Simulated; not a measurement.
Records of electronic-structure calculations.

```json
{"subject": "NbGe2N4 monolayer in a perpendicular field", "lattice_ang": [[3.0602, -0.0, -0.0], [-1.5301, 2.6502, 0.0], [0.0, 0.0, 25.4077]], "atoms": [["N", 0.0, 1.0, 0.3542], ["Ge", 0.3333, 0.6667, 0.3783], ["N", 0.3333, 0.6667, 0.4521], ["Nb", 0.0, 1.0, 0.5], ["N", 0.3333, 0.6667, 0.5479], ["Ge", 0.3333, 0.6667, 0.6217], ["N", 0.0, 1.0, 0.6458]], "method": "plane-wave DFT, PBE-D3(BJ), built-in PAW (and 1 further level or step)", "program": "unnamed code", "settings_of_one_run": "cutoff 420 eV, 18×18×1 k-mesh, smearing width 0.02585 eV, collinear spin, 1 layers, stack NbGe2N4 monolayer, starting moments 0.01 0 0 0.32 0 0 0.01 μB", "cost": "4 runs, 3.1 min in all on 4 threads of Intel Xeon Platinum 8488C (Sapphire Rapids), shared host (the runs of this entry)", "notes": "The run is spin-polarised, with a total moment of 0.77 μB a cell (absolute 0.80). The program’s warnings: xc potential rough in thin density. Spin-orbit coupling is left out. The outer anions sit over the metal atoms, one of several polytypes of such layers and not the lowest for every compound.", "results": {"gap_without_field": "none", "work_function_upper_face": "5.54 eV", "equivalent_conductor_thickness_atoms_held": "8.37 Å"}}
```

```json
{"subject": "NbGe2P4 monolayer in a perpendicular field", "lattice_ang": [[3.5682, -0.0, 0.0], [-1.7841, 3.0901, 0.0], [0.0, 0.0, 27.6857]], "atoms": [["P", 0.0, 1.0, 0.3251], ["Ge", 0.3333, 0.6667, 0.364], ["P", 0.3333, 0.6667, 0.448], ["Nb", 0.0, 1.0, 0.5], ["P", 0.3333, 0.6667, 0.552], ["Ge", 0.3333, 0.6667, 0.636], ["P", 0.0, 1.0, 0.6749]], "method": "plane-wave DFT, PBE-D3(BJ), built-in PAW (and 1 further level or step)", "program": "unnamed code", "settings_of_one_run": "cutoff 420 eV, 18×18×1 k-mesh, smearing width 0.02585 eV, 1 layers, stack NbGe2P4 monolayer", "cost": "4 runs, 3.2 min in all on 4 threads of Intel Xeon Platinum 8488C (Sapphire Rapids), shared host (the runs of this entry)", "notes": "The program’s warnings: xc potential rough in thin density. The first relaxation ran with spin and lost its moment, and the later runs have none; other magnetic states were not tried. Spin-orbit coupling is left out. The outer anions sit over the metal atoms, one of several polytypes of such layers and not the lowest for every compound.", "results": {"gap_without_field": "none", "work_function_upper_face": "5.51 eV", "equivalent_conductor_thickness_atoms_held": "11.8 Å"}}
```

[Logs are printed without paths, hosts, clocks, repeated set-up lines and the standing remarks that a program may print on its own settings, such as how far it seeks lower states.]

[Hosts, paths, dates, database ids (printed as entryN), source tags and the programs' standing remarks are cut or masked in the printed files.]

[Maps of the electrostatic potential energy from the program leave out the sawtooth potential of an applied field or a dipole correction, so their vacuum need not be flat; planar profiles and work functions include it.]
